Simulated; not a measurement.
## Scatterers in a linear Na chain

Which defect blocks the current most, and in which spin?

Calculated with an electronic-structure code; DFT LDA, plane waves, PAW; relaxation of a chain's period, in the first sound run; inputs show where later runs differ.

### Step 1. The starting structure

The cell holds 1 atom: 1 Na. Cell: a = 7.500 Å, b = 7.500 Å, c = 3.088 Å, α = 90.0°, β = 90.0°, γ = 90.0°. Vacuum lies along a and b. The structure's axis is c.

### Step 2. The relaxed wire

Band widths follow the bond lengths, so the chain is relaxed first. The atoms and the third cell vector are free; the box across stays fixed as vacuum. Moments are seeded so that a magnetic state can form if it lies lower. A Fermi-Dirac smearing is set since the result may be a metal. The pressure printed is a third of the stress's trace over the whole box, vacuum included; only the stress along the axis is relaxed.

Contents of input.yaml:

```yaml
crystal:
  lattice:
    - [7.5, 0.0, 0.0]
    - [0.0, 7.5, 0.0]
    - [0.0, 0.0, 3.0876]
  atoms:
    - { symbol: Na, position: [0.5, 0.5, 0.0], spin: 0.5 }
magnetization:
  spin_polarized: true
kpoints:
  mp_grid: { grid: [1, 1, 26] }
scf:
  occupations: { method: fermi_dirac, width: 0.05 }
hamiltonian:
  xc: lda
relax:
  cell: { fix: [a, b, alpha, beta, gamma] }
  max_steps: 60
```

Run with:

```
$ dft run input.yaml --threads 4 --pin off --max-ram 8192MiB --backend cpu --events-out ev --progress --plain --runs-dir out
```

Numbers of over 12 decimals in the logs are rounded to 6 here.

The program printed:

```text
Engine: dft, aarch64-unknown-linux-gnu
Pseudopotentials: kind: paw
Pseudopotential: Na, paw, valence charge 9, recommended cutoff 420 eV (normal), Na.paw
Functional definition: SPW92
  exchange = slater_x
  correlation = pw_c
Crystal: 1 atoms, lattice volume = 173.678 Å³
Basis set: ecut = 420 eV, 3395 PW (Γ)
Bands: 9, of which v1, the nominal top of the filled ones, is band 5 counted from 1 (4 counted from 0)
Symmetry: 16 space group operations
Space group: P4/mmm (ITA 123), of the structure as read, at distance tolerance 5.6e-5 Å
Magnetic group: BNS 123.339 (UNI 999), of the structure as read, at distance tolerance 5.6e-5 Å
k-points: 14 of 26
Non-local potential: Na, projectors of the file, l = 0: 3, l = 1: 2, l = 2: 1
PAW form: soft (Blöchl's): semilocal exchange-correlation on the pseudo side does not see the compensation charge
PAW frozen core: Na, regenerated for the run's functional, and the local potential with it (the file was generated under x = pbe(κ = 0.804, μ = 0.219515), c = pbe(β = 0.066725))
PAW one-centre angular grid: Na, 110 points (default); XC on 64 Gauss nodes
Initial density: superposition of atomic densities (neutral atoms: chi_scale 0, normalization atom)
Starting moments: Σ|m| = 0.5 μB on 1 of 1 site
Initial wavefunctions: pseudopotential atomic-orbital guess
Functional: x = slater, c = lda
iter 1 solved again at ethr=2.31e-4 eV; its pass at ethr=3.10e-3 eV (dr2=2.08e-2 eV) is discarded
SCF iter   1: F=—  HF=-1465.960196 eV  |F-HF|=—  |Δ(HF+E_count)|=         —  Δρ=1.79e-2 (↑1.79e-2 ↓1.48e-2)  dr2=2.14e-2  dr2_m=4.22e-1  M=0.015 μB ∫|m|=0.032 μB  β_m=0.30  ethr=2.31e-4  ⟨swp⟩=1.1  Hψ=2040  notcnv=0
preconditioner: auto → none  [insulator: Δε(μ)=0.205 eV  Ē_g=4.137 eV  σ=0.050 eV  W_gap=0.77  n_scr=8 (ndim 8)  ℏωp=2.8 eV  f_vac=0.529  D(μ)=0.36/eV (n_scr^D=0)  ε∞_Penn≈1.5]
SCF iter   2: F=—  HF=-1466.002209 eV  |F-HF|=—  |Δ(HF+E_count)|=   4.20e-2  Δρ=1.23e-2 (↑1.23e-2 ↓1.09e-2)  dr2=7.93e-3  dr2_m=2.14e-1  M=0.010 μB ∫|m|=0.023 μB  β_m=0.30  ethr=2.31e-4  ⟨swp⟩=1.6  Hψ=357  notcnv=0
SCF iter   3: F=—  HF=-1466.025503 eV  |F-HF|=—  |Δ(HF+E_count)|=   2.33e-2  Δρ=8.46e-3 (↑8.06e-3 ↓8.46e-3)  dr2=5.42e-4  dr2_m=1.09e-1  M=0.007 μB ∫|m|=0.017 μB  β_m=0.30  ethr=8.81e-5  ⟨swp⟩=2.5  Hψ=444  notcnv=0
SCF iter   4: F=—  HF=-1466.037330 eV  |F-HF|=—  |Δ(HF+E_count)|=   1.18e-2  Δρ=5.89e-3 (↑5.88e-3 ↓5.89e-3)  dr2=1.67e-5  dr2_m=5.51e-2  M=0.005 μB ∫|m|=0.013 μB  β_m=0.30  ethr=6.02e-6  ⟨swp⟩=1.8  Hψ=322  notcnv=0
SCF iter   5: F=—  HF=-1466.043285 eV  |F-HF|=—  |Δ(HF+E_count)|=   5.96e-3  Δρ=4.20e-3 (↑4.19e-3 ↓4.20e-3)  dr2=6.79e-6  dr2_m=2.80e-2  M=0.004 μB ∫|m|=0.009 μB  β_m=0.30  ethr=1.86e-7  ⟨swp⟩=2.0  Hψ=378  notcnv=0
SCF iter   6: F=—  HF=-1466.046302 eV  |F-HF|=—  |Δ(HF+E_count)|=   3.02e-3  Δρ=2.99e-3 (↑2.99e-3 ↓2.99e-3)  dr2=3.43e-8  dr2_m=1.43e-2  M=0.003 μB ∫|m|=0.007 μB  β_m=0.30  ethr=1.11e-9  ⟨swp⟩=3.0  Hψ=975  notcnv=0
Mixer restart at iter 6: flushing history
spin-set hold released at iteration 6 (site moments contracting): the magnetisation degrees of freedom join the quasi-Newton model from the next iteration; the mixer history was flushed
SCF iter   7: F=—  HF=-1466.047831 eV  |F-HF|=—  |Δ(HF+E_count)|=   1.53e-3  Δρ=2.14e-3 (↑2.14e-3 ↓2.14e-3)  dr2=1.31e-8  dr2_m=7.26e-3  M=0.002 μB ∫|m|=0.005 μB  β_m=0.65  ethr=3.81e-10  ⟨swp⟩=4.6  Hψ=773  notcnv=0
SCF iter   8: F=—  HF=-1466.049420 eV  |F-HF|=—  |Δ(HF+E_count)|=   1.59e-3  Δρ=2.40e-5 (↑2.40e-5 ↓2.36e-5)  dr2=5.17e-9  dr2_m=8.98e-7  M=0.000 μB ∫|m|=0.000 μB  β_m=0.82  ethr=1.45e-10  ⟨swp⟩=6.0  Hψ=958  notcnv=0
SCF iter   9: F=—  HF=-1466.049422 eV  |F-HF|=—  |Δ(HF+E_count)|=   1.39e-6  Δρ=5.72e-6 (↑5.13e-6 ↓5.72e-6)  dr2=1.44e-9  dr2_m=4.63e-8  M=0.000 μB ∫|m|=0.000 μB  β_m=0.91  ethr=5.75e-11  ⟨swp⟩=3.6  Hψ=656  notcnv=0
SCF iter  10: F=—  HF=-1466.049422 eV  |F-HF|=—  |Δ(HF+E_count)|=   8.59e-8  Δρ=8.82e-7 (↑8.82e-7 ↓8.71e-7)  dr2=2.40e-9  dr2_m=3.15e-11  M=0.000 μB ∫|m|=0.000 μB  β_m=0.73  ethr=1.60e-11  ⟨swp⟩=3.2  Hψ=606  notcnv=0
SCF iter  11: F=—  HF=-1466.049422 eV  |F-HF|=—  |Δ(HF+E_count)|=   1.84e-9  Δρ=1.19e-7 (↑1.19e-7 ↓1.18e-7)  dr2=1.78e-13  dr2_m=2.23e-11  M=0.000 μB ∫|m|=0.000 μB  β_m=0.87  ethr=1.60e-11  ⟨swp⟩=3.0  Hψ=616  notcnv=0
SCF iter  12: F=-1466.049422 eV  HF=-1466.049422 eV  |F-HF|=3.18e-12  |Δ(HF+E_count)|=  1.43e-10  Δρ=1.96e-8 (↑1.89e-8 ↓1.96e-8)  dr2=3.75e-15  dr2_m=5.88e-13  M=0.000 μB ∫|m|=0.000 μB  ethr=1.00e-12  ⟨swp⟩=1.8  Hψ=396  notcnv=0
WARN: the starting moments were not kept: the SCF closed with an absolute magnetisation of 1.0e-6 μB, where they sum to 0.5 μB in size (1 site). That is at most 0.1 of that sum. Measured as dr2_m measures the in/out step, that magnetisation stands 1.0e-13 eV from none, at or under the dr2_threshold of 1.0e-7 eV: it is no larger than a step whose dr2_m would equal this threshold. The system may hold no moment; this SC [...]
SCF 1 converged in 12 iterations: F = -1466.049422 eV  dr2 = 3.75e-15
  greatest PAW one-centre occupation: 0.999 electrons in one spin orbital (limit 2), on the Na atom at site 0 (counted from 0), in its partial waves of l = 0
relax step   1: F+E_penalty+E_count = -1466.04942172 eV  Δ(F+E_penalty+E_count) = +0.000e0 eV  max|allowed force component| = 0.000e0 eV/Å  Δτ_max = 0.0000 Å  P = -0.146 GPa  Ω = 173.678 Å³  fix = [a, b, alpha, beta, gamma]  reactions: a -0.394, b -0.394 GPa  (12 SCF iters, dr2 threshold 1.00e-7 eV, accepted)
Crystal: 1 atoms, lattice volume = 174.692 Å³
Basis set: ecut = 420 eV, 3427 PW (Γ)
Initial density: handed on by an earlier stage of this run
Starting moments: Σ|m| = 0.5 μB on 1 of 1 site; this step starts from the density that it was given
Initial wavefunctions: those handed on with the density
iter 1 solved again at ethr=8.54e-8 eV; its pass at ethr=3.10e-3 eV (dr2=7.69e-6 eV) is discarded
SCF iter   1: F=—  HF=-1466.051505 eV  |F-HF|=—  |Δ(HF+E_count)|=         —  Δρ=9.81e-5 (↑9.81e-5 ↓8.06e-5)  dr2=4.25e-6  dr2_m=1.25e-5  M=-0.000 μB ∫|m|=0.000 μB  β_m=0.30  ethr=8.54e-8  ⟨swp⟩=2.9  Hψ=2143  notcnv=0
preconditioner: auto → none  [insulator: Δε(μ)=0.300 eV  Ē_g=4.089 eV  σ=0.050 eV  W_gap=0.91  n_scr=8 (ndim 8)  ℏωp=2.8 eV  f_vac=0.555  D(μ)=0.28/eV (n_scr^D=0)  ε∞_Penn≈1.5]
SCF iter   2: F=—  HF=-1466.051509 eV  |F-HF|=—  |Δ(HF+E_count)|=   4.02e-6  Δρ=6.81e-5 (↑6.81e-5 ↓5.70e-5)  dr2=1.77e-6  dr2_m=6.14e-6  M=-0.000 μB ∫|m|=0.000 μB  β_m=0.63  ethr=4.72e-8  ⟨swp⟩=1.0  Hψ=252  notcnv=0
[...]
SCF iter   3: F=—  HF=-1466.059494 eV  |F-HF|=—  |Δ(HF+E_count)|=   2.36e-4  Δρ=2.24e-5 (↑2.02e-5 ↓2.24e-5)  dr2=4.71e-7  dr2_m=6.05e-7  M=-0.000 μB ∫|m|=0.000 μB  β_m=0.65  ethr=1.11e-6  ⟨swp⟩=2.4  Hψ=349  notcnv=0
SCF iter   4: F=—  HF=-1466.059494 eV  |F-HF|=—  |Δ(HF+E_count)|=   1.71e-7  Δρ=7.36e-6 (↑7.36e-6 ↓4.29e-6)  dr2=2.27e-8  dr2_m=5.12e-8  M=-0.000 μB ∫|m|=0.000 μB  β_m=0.69  ethr=1.11e-9  ⟨swp⟩=4.0  Hψ=746  notcnv=0
iter 5 did not close the SCF: its close was put off for a magnetic moment that had not settled (scf_convergence_deferred on its scf_iter line)
SCF iter   5: F=-1466.059494 eV  HF=-1466.059494 eV  |F-HF|=3.67e-9  |Δ(HF+E_count)|=   5.99e-8  Δρ=1.52e-6 (↑1.52e-6 ↓1.18e-6)  dr2=2.63e-10  dr2_m=3.02e-9  M=-0.000 μB ∫|m|=0.000 μB  β_m=0.84  ethr=2.53e-10  ⟨swp⟩=2.0  Hψ=844  notcnv=0
iter 6 did not close the SCF: its close was put off for a magnetic moment that had not settled (scf_convergence_deferred on its scf_iter line)
SCF iter   6: F=-1466.059494 eV  HF=-1466.059494 eV  |F-HF|=1.04e-10  |Δ(HF+E_count)|=   4.57e-9  Δρ=1.29e-7 (↑1.29e-7 ↓1.21e-7)  dr2=3.29e-13  dr2_m=2.59e-11  M=-0.000 μB ∫|m|=0.000 μB  β_m=0.89  ethr=2.92e-12  ⟨swp⟩=1.0  Hψ=746  notcnv=0
SCF iter   7: F=-1466.059494 eV  HF=-1466.059494 eV  |F-HF|=6.14e-12  |Δ(HF+E_count)|=  1.26e-10  Δρ=2.71e-8 (↑2.51e-8 ↓2.71e-8)  dr2=5.04e-14  dr2_m=1.13e-12  M=-0.000 μB ∫|m|=0.000 μB  ethr=1.00e-12  ⟨swp⟩=1.0  Hψ=630  notcnv=0
the starting moments were not kept: the SCF closed with an absolute magnetisation of 1.3e-6 μB, where they sum to 0.5 μB in size (1 site). That is at most 0.1 of that sum. Measured as dr2_m measures the in/out step, that magnetisation stands 1.2e-13 eV from none, at or under the dr2_threshold of 1.0e-7 eV: it is no larger than a step whose dr2_m would equal this threshold.
SCF 3 converged in 7 iterations: F = -1466.059494 eV  dr2 = 5.04e-14
relax step   3: F+E_penalty+E_count = -1466.05949430 eV  Δ(F+E_penalty+E_count) = -7.981e-3 eV  max|allowed force component| = 0.000e0 eV/Å  Δτ_max = 0.0000 Å  P = -0.243 GPa  Ω = 182.254 Å³  energy of the carried Pulay correction = -6.050e-6 eV  fix = [a, b, alpha, beta, gamma]  reactions: a -0.384, b -0.384 GPa  (7 SCF iters, dr2 threshold 1.00e-7 eV, accepted)
[...]
relax step   4: F+E_penalty+E_count = -1466.05964666 eV  Δ(F+E_penalty+E_count) = -1.524e-4 eV  max|allowed force component| = 0.000e0 eV/Å  Δτ_max = 0.0000 Å  P = -0.254 GPa  Ω = 183.360 Å³  energy of the carried Pulay correction = -6.802e-6 eV  fix = [a, b, alpha, beta, gamma]  reactions: a -0.383, b -0.383 GPa  (6 SCF iters, accepted)
Initial wavefunctions: pseudopotential atomic-orbital guess (no wavefunctions were taken with the density)
iter 1 solved again at ethr=8.60e-8 eV; its pass at ethr=3.10e-3 eV (dr2=7.74e-6 eV) is discarded
SCF iter   1: F=—  HF=-1466.058859 eV  |F-HF|=—  |Δ(HF+E_count)|=         —  Δρ=9.18e-5 (↑9.18e-5 ↓9.18e-5)  dr2=1.67e-6  dr2_m=7.11e-13  M=-0.000 μB ∫|m|=0.000 μB  β_m=0.30  ethr=8.60e-8  ⟨swp⟩=3.1  Hψ=2376  notcnv=0
preconditioner: auto → none  [insulator: Δε(μ)=0.273 eV  Ē_g=3.958 eV  σ=0.050 eV  W_gap=0.88  n_scr=8 (ndim 8)  ℏωp=2.7 eV  f_vac=0.549  D(μ)=0.36/eV (n_scr^D=0)  ε∞_Penn≈1.5]
SCF iter   2: F=—  HF=-1466.059305 eV  |F-HF|=—  |Δ(HF+E_count)|=   4.47e-4  Δρ=6.42e-5 (↑6.42e-5 ↓6.42e-5)  dr2=6.51e-7  dr2_m=4.17e-13  M=-0.000 μB ∫|m|=0.000 μB  β_m=0.50  ethr=1.85e-8  ⟨swp⟩=1.5  Hψ=266  notcnv=0
SCF iter   3: F=—  HF=-1466.059666 eV  |F-HF|=—  |Δ(HF+E_count)|=   3.61e-4  Δρ=1.77e-5 (↑1.77e-5 ↓1.77e-5)  dr2=6.05e-8  dr2_m=9.61e-14  M=-0.000 μB ∫|m|=0.000 μB  β_m=0.62  ethr=7.24e-9  ⟨swp⟩=1.6  Hψ=270  notcnv=0
SCF iter   4: F=—  HF=-1466.059694 eV  |F-HF|=—  |Δ(HF+E_count)|=   2.82e-5  Δρ=1.31e-7 (↑1.29e-7 ↓1.31e-7)  dr2=2.20e-10  dr2_m=1.22e-14  M=-0.000 μB ∫|m|=0.000 μB  β_m=0.64  ethr=6.72e-10  ⟨swp⟩=1.5  Hψ=266  notcnv=0
SCF iter   5: F=—  HF=-1466.059694 eV  |F-HF|=—  |Δ(HF+E_count)|=  1.62e-10  Δρ=4.54e-8 (↑4.54e-8 ↓4.52e-8)  dr2=2.61e-11  dr2_m=3.65e-15  M=-0.000 μB ∫|m|=0.000 μB  β_m=0.76  ethr=2.44e-12  ⟨swp⟩=2.4  Hψ=355  notcnv=0
SCF iter   6: F=-1466.059694 eV  HF=-1466.059694 eV  |F-HF|=2.27e-13  |Δ(HF+E_count)|=  1.32e-10  Δρ=4.41e-9 (↑4.32e-9 ↓4.41e-9)  dr2=1.07e-12  dr2_m=6.71e-17  M=-0.000 μB ∫|m|=0.000 μB  ethr=1.00e-12  ⟨swp⟩=4.4  Hψ=758  notcnv=0
the starting moments were not kept: the SCF closed with an absolute magnetisation of 8.7e-9 μB, where they sum to 0.5 μB in size (1 site). That is at most 0.1 of that sum. Measured as dr2_m measures the in/out step, that magnetisation stands 5.5e-18 eV from none, at or under the dr2_threshold of 1.0e-11 eV: it is no larger than a step whose dr2_m would equal this threshold.
SCF 5 converged in 6 iterations: F = -1466.059694 eV  dr2 = 1.07e-12
relax step   5: F+E_penalty+E_count = -1466.05969439 eV  Δ(F+E_penalty+E_count) = -4.773e-5 eV  max|allowed force component| = 0.000e0 eV/Å  Δτ_max = 0.0000 Å  P = -0.253 GPa  Ω = 183.360 Å³  fix = [a, b, alpha, beta, gamma]  reactions: a -0.383, b -0.383 GPa  stress off target by 7.80e-3 GPa on what of the cell is left free  SCF on the basis re-selected at this cell (its energy is not comparable with the rows above)  (6 SCF iters)
basis re-selected at this cell: Δ(F+E_penalty+E_count) = -4.773e-5 eV, ΔP = +0.001 GPa vs the last step (what re-selecting the basis moved, of the pressure what is left beyond the Pulay correction that the steps carried, after the strain that the cell walked since its last selection, with what the two solves' SCF thresholds leave and, on support functions, any second-order correction that the steps lacked; it is no measure of the basis error at this ecutwfc). This SCF's stress stands 7.80e-3 GPa from its target on what of the cell is left free (relax.cell.stress_tol is 5.00e-2 GPa) and its largest allowed force component is 0.00e0 eV/Å (relax.f_tol is 1.00e-2 eV/Å): [rest of the remark cut]
SCF converged after 6 iterations
Magnetization: -0.0000 μB (4.5000 up, 4.5000 down)
Absolute magnetization: 0.0000 μB (∫|ρ↑−ρ↓|, with the PAW one-centre terms)
Spin contamination: 0.0000 ħ² per cell (⟨S²⟩ above its minimum at these occupations)
Per-site moments (μB) at R_I (Å): [(-2.9298867616876053e-9, 1.344641)]
Free energy (F): -1466.059694 eV
Harris-Foulkes:  -1466.059694 eV  (|F-HF|=2.27e-13)
Internal energy: -1466.056108 eV  (E = F + TS)
E sigma→0 (E₀):  -1466.057901 eV
Entropy (-TS):   -0.003587 eV (-3.587 meV/atom)
Fermi energy:    -2.318674 eV
--- Per-component energies (eV) ---
  E_band       = -279.971791
  E_kinetic    = 119.325449
  E_local      = -1989.513111  (includes V_loc(G=0)·N_el)
  E_nonlocal   = 116.557389
  E_hartree    = 780.802665
  E_xc         = -36.362762
  E_vxc        = -47.313418  (∫ρ·V_xc dr)
  E_paw        = -244.750532  (= ΣΔE_a)
  E_vpaw       = -40.633453  (= ΣTr[D̂ρ^β])
  E_aug_tail   = -0.000015  (compensation charges beyond the density's cutoff)
  E_ewald      = -212.256082
  E_core_change = 0.140890  (= ΣΔE_core)
  E_smearing   = -0.003587  (= −TS)
  E_closure    = 0.000000  (closes the sum)
  Σ components = -1466.059694   (vs F -1466.059694, Δ=0.00e0)
--- Forces (eV/Å), atoms counted from 1 ---
  atom   1  Na    -0.00000000    -0.00000000    -0.00000000
  max |Σ_I F_I| component: 5.05e-29 eV/Å
--- Stress (GPa, compression-positive) ---
       -0.382712       0.000000       0.000000
        0.000000      -0.382712       0.000000
        0.000000       0.000000       0.007795
  P = ⅓ Tr σ = -0.2525 GPa (-2.525 kbar)
--- Relaxed structure (4 steps of the walk, 4 accepted, 1 SCFs on fresh bases) ---
  F+E_penalty+E_count = -1466.05969439 eV   max|allowed force component| = 0.000e0 eV/Å   (the final SCF, on the basis selected at the relaxed cell)
  cell:  # Å, volume = 183.3602 Å³
    - [7.5, 0.0, 0.0]
    - [0.0, 7.5, 0.0]
    - [0.0, 0.0, 3.259736]
  atoms:
    - { symbol: Na, position: [0.5, 0.5, 0.0] }
```

Run time: 3.8 s. Hardware: 4 threads of Arm Neoverse V1, shared host; peak memory 0.35 GiB.

Relaxation path:

| step | energy less that of the first step (eV) | largest force component (eV/Å) | pressure (GPa) | volume (Å³) |
| --- | --- | --- | --- | --- |
| 1 | 0.0000 | 0.0000 | -0.15 | 173.68 |
| 2 | -0.0021 | 0.0000 | -0.16 | 174.69 |
| 3 | -0.0101 | 0.0000 | -0.24 | 182.25 |
| 4 | -0.0102 | 0.0000 | -0.25 | 183.36 |
| 5* | -0.0103 | 0.0000 | -0.25 | 183.36 |

Relaxation steps marked * repeat the geometry before them on a plane-wave basis chosen anew for their cell, so energy and pressure can jump there.

| cell as run | before | after | change |
| --- | --- | --- | --- |
| c (Å) | 3.088 | 3.260 | +5.6 % |

Final coordinates:

```xyz
1
Lattice="7.5000 0.0000 0.0000 0.0000 7.5000 0.0000 0.0000 0.0000 3.2597" Properties=species:S:1:pos:R:3
Na    3.7500    3.7500    0.0000
```

Numbers from this step:

| Property | Result |
| --- | --- |
| energy at zero smearing | -1466.0579 eV |
| cell length along the wire | 3.260 Å |

The cell's length comes to 3.260 Å with no moment.

### Step 3. Bands of the perfect wire

This step: DFT LDA, plane waves, PAW; channels and complex bands of a perfect chain.

At the relaxed period the Bloch states of the perfect chain are found at each energy: those that move forward count the open channels, and those that decay describe how a disturbance dies away inside the wire itself. An energy step of 0.035 eV is under the 0.039 eV that the program asks for its thermal average at 300 K.

Contents of input.yaml:

```yaml
crystal:
  lattice:
    - [7.5, 0.0, 0.0]
    - [0.0, 7.5, 0.0]
    - [0.0, 0.0, 3.259736388]
  atoms:
    - { symbol: Na, position: [0.5, 0.5, 0.0] }
kpoints:
  mp_grid: { grid: [1, 1, 25] }
scf:
  occupations: { method: fermi_dirac, width: 0.05 }
hamiltonian:
  xc: lda
output:
  transmission:
    e_range: [-2, 2]
    de: 0.035
    kmesh: [1, 1]
    reduced_basis: true
    leads: [[0, 0]]
```

The program printed:

```text
[...]
Crystal: 1 atoms, lattice volume = 183.360 Å³
Basis set: ecut = 420 eV, 3587 PW (Γ)
Bands: 9, of which v1, the nominal top of the filled ones, is band 5 counted from 1 (4 counted from 0)
Symmetry: 16 space group operations
[...]
k-points: 13 of 25
[...]
SCF iter   1: F=—  HF=-1466.058564 eV  |F-HF|=—  |Δ(HF+E_count)|=         —  Δρ=2.65e-3  dr2=1.62e-2  ethr=1.77e-3  ⟨swp⟩=4.9  Hψ=727  notcnv=0
[...]
SCF iter   6: F=-1466.059287 eV  HF=-1466.059287 eV  |F-HF|=2.82e-11  |Δ(HF+E_count)|=   1.75e-9  Δρ=1.45e-7  dr2=5.70e-11  ethr=1.03e-10  ⟨swp⟩=2.2  Hψ=377  notcnv=0
SCF 1 converged in 6 iterations: F = -1466.059287 eV  dr2 = 5.70e-11
[...]
transmission: 5 of 30 steps passed
transmission: 10 of 30 steps passed
[...]
transmission: 30 of 30 steps passed
SCF converged after 6 iterations
Free energy (F): -1466.059287 eV
[...]
Internal energy: -1466.054239 eV  (E = F + TS)
E sigma→0 (E₀):  -1466.056763 eV
Entropy (-TS):   -0.005049 eV (-5.049 meV/atom)
Fermi energy:    -2.340176 eV
[...]
--- Band table (eV; the first three rows and the last of 13) ---
[...]
--- Transmission ---
  basis      : 497 plane waves across, 5 finite elements along
  points     : 1, standing for a mesh of 1 x 1
  filling    : by the input's occupations and mesh, since the crystals that have channels conduct as metals do. If one of these is a semiconductor, that mesh has misplaced its level
  energies   : 115 from -2.000000 to 1.990000 eV about the Fermi level, 0.035000 eV apart; the leads are filled to 0.000000 eV, and channels, transmission and decay are at -0.005000 eV
  crystal 0  : Na1, at the sites [0, 0], period 3.2597 Å: whole cells are its period
    offset         : up to 0.0000 Å between an atom of the period and one for which it stands
    filled         : 16.9 meV under the level at which it is neutral
    channels       : 1.000000e0 a spin
    conductance    : 1.3774e14 S/m² at 300 K; may be off by some 0.0 % by where its bands' edges are placed, 0.0 % from the distance to neutral
```

Elapsed: 5.5 s, on 4 threads; peak memory 0.37 GiB; 18 s of CPU time.

The column dr2 measures how far the density is from self-consistency, as an energy; F and HF (Harris–Foulkes) agree once it is small.

Numbers from this step:

| Quantity | Value |
| --- | --- |
| energy at zero smearing | -1466.0568 eV |
| channels at the energy nearest the Fermi level, one spin | 1 |
| conductance of the lead as this run defines it | 1.0000 G₀ |
| band gap | 0 eV |

Table of open channels of the lead, one spin by energy, zero at the Fermi level:

| energy (eV) | open channels of the lead, one spin |
| --- | --- |
| -0.915 | 0 |
| -0.810 | 1 |
| -0.705 | 1 |
| -0.600 | 1 |
| -0.495 | 1 |
| -0.390 | 1 |
| -0.285 | 1 |
| -0.215 | 1 |
| -0.110 | 1 |
| -0.005 | 1 |
| 0.100 | 1 |
| 0.205 | 1 |
| 0.310 | 1 |
| 0.415 | 1 |
| 0.485 | 1 |
| 0.590 | 1 |
| 0.695 | 1 |
| 0.800 | 1 |
| 0.905 | 1 |
| 1.010 | 1 |
| 1.115 | 1 |
| 1.185 | 1 |
| 1.290 | 1 |
| 1.395 | 1 |
| 1.500 | 1 |
| 1.605 | 1 |
| 1.710 | 1 |
| 1.815 | 1 |
| 1.885 | 1 |

The slowest values at each energy, most degenerate partners merged, listed up to 1.5 1/Å. Table of Im kz of the slowest decaying states by energy, zero at the Fermi level:

| energy (eV) | decay 1 (Å⁻¹) | decay 2 (Å⁻¹) | decay 3 (Å⁻¹) | decay 4 (Å⁻¹) |
| --- | --- | --- | --- | --- |
| -2.0000 | 0.531 | 1.08 | 1.10 | 1.19 |
| -1.7550 | 0.470 | 1.05 | 1.07 | 1.16 |
| -1.5100 | 0.399 | 1.02 | 1.04 | 1.13 |
| -1.2650 | 0.312 | 0.982 | 1.02 | 1.10 |
| -0.9850 | 0.162 | 0.942 | 0.981 | 1.07 |
| -0.7400 | 0.905 | 0.950 | 1.04 | 1.27 |
| -0.4950 | 0.867 | 0.917 | 1.01 | 1.24 |
| -0.2500 | 0.827 | 0.884 | 0.974 | 1.21 |
| -0.0050 | 0.785 | 0.848 | 0.940 | 1.19 |
| 0.2400 | 0.741 | 0.811 | 0.905 | 1.16 |
| 0.4850 | 0.694 | 0.773 | 0.869 | 1.13 |
| 0.7650 | 0.636 | 0.726 | 0.826 | 1.10 |
| 1.0100 | 0.580 | 0.681 | 0.786 | 1.07 |
| 1.2550 | 0.519 | 0.634 | 0.744 | 1.04 |
| 1.5000 | 0.449 | 0.583 | 0.699 | 1.01 |
| 1.7450 | 0.367 | 0.526 | 0.652 | 0.974 |

By hand: the program gives 1.3774 × 10^14 S/m² over the cell's cross-section of 56.25 Å² = 5.625 × 10^-19 m², so one cell conducts 7.748 × 10^-5 S. Divided by G0 = 2e²/h = 7.748 × 10^-5 S this is 1.000 G0, a resistance of 12.9 kΩ.

At the computed energy nearest the Fermi level there are 1 channel a spin, and the thermal average gives 1.000 G₀.

[end of part 1 of 5]

[Logs are printed without paths, hosts, clocks, repeated set-up lines and the standing remarks that a program may print on its own settings, such as how far it seeks lower states.]

[Hosts, paths, dates, database ids (printed as entryN), source tags and the programs' standing remarks are cut or masked in the printed files.]
